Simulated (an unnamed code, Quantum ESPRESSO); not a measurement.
## MgO (111), rock salt: biaxial strain and the free axis

A thin film takes the in-plane lattice of its substrate and is free along the normal. How do the free axis and the stress follow the misfit? The strained cell has c along the film normal; unstrained it is a = 2.9796 Å, b = 2.9796 Å, c = 7.2984 Å, α = 90.00°, β = 90.00°, γ = 120.00°, with 6 atoms.

Calculated with Quantum ESPRESSO 7.5, PBEsol, GBRV 1.5 ultrasoft potentials, cutoff 680 eV, Fermi–Dirac smearing 0.02 eV, k-mesh 11×11×4, no spin polarisation, no spin-orbit coupling.

Relaxed positions at 0 %:

```
atom       x       y       z
  Mg  0.0000  0.0000  0.0000
  Mg  0.3333  0.6667  0.3333
  Mg  0.6667  0.3333  0.6667
   O  0.0000  0.0000  0.5000
   O  0.3333  0.6667  0.8333
   O  0.6667  0.3333  0.1667
```

```csv
ε∥ (%),a (Å),c (Å),ε⊥ (%),"σ (GPa, tension positive)"
−3,2.8902,7.3755,1.056,−13.29
−2,2.9200,7.3498,0.705,−8.49
−1,2.9498,7.3239,0.350,−4.07
0,2.9796,7.2984,0.000,0.01
1,3.0094,7.2725,−0.355,3.75
3,3.0690,7.2200,−1.074,10.37
```

**Question.** A film of this kind shows the reflection with d = c/6 at 2θ = 79.256° (Cu Kα1, λ = 1.5406 Å). What are its in-plane strain and stress?

Least squares with y = y0 + y1 ε + y2 ε² (ε in %) gives ε⊥ = −0.001 + (−0.3548) ε + (−0.0009) ε² and σ = 0.01 + (3.937) ε + (−0.163) ε² GPa. The linear terms put the ratio of free to applied strain at −0.355 and the biaxial modulus at 394 GPa.

Bragg's law gives c = 6λ/(2 sin θ) = 7.2465 Å, so ε⊥ = −0.712 %. Solving the quadratic for the root near zero gives ε∥ = 1.99 % and σ = 7.21 GPa. The run was made at +2 % and its stress is 7.20 GPa.

The negative ε² term means that the crystal stiffens in compression and softens in tension.

The same fit over all rows at other levels or in other programs gives the strain ratio = −0.352 with PBEsol (unnamed code).

Wall times in the study that this comes from, which may hold more runs than are used here (PBEsol, MgO), on shared hosts:

| program | run | atoms | k-mesh | cutoff | hardware | runs | wall time |
| --- | --- | --- | --- | --- | --- | --- | --- |
| unnamed code | cell relaxation | 2 | 11×11×11 | 600 eV | 4 threads of Arm Neoverse V1 | 1 | 1.8 s |
| unnamed code | cell relaxation and bands | 6 | 11×11×4 | 600 eV | 4 threads of Arm Neoverse V1 | 7 | 8.2 to 11 s each |

[Logs are printed without paths, hosts, clocks, repeated set-up lines and the standing remarks that a program may print on its own settings, such as how far it seeks lower states.]
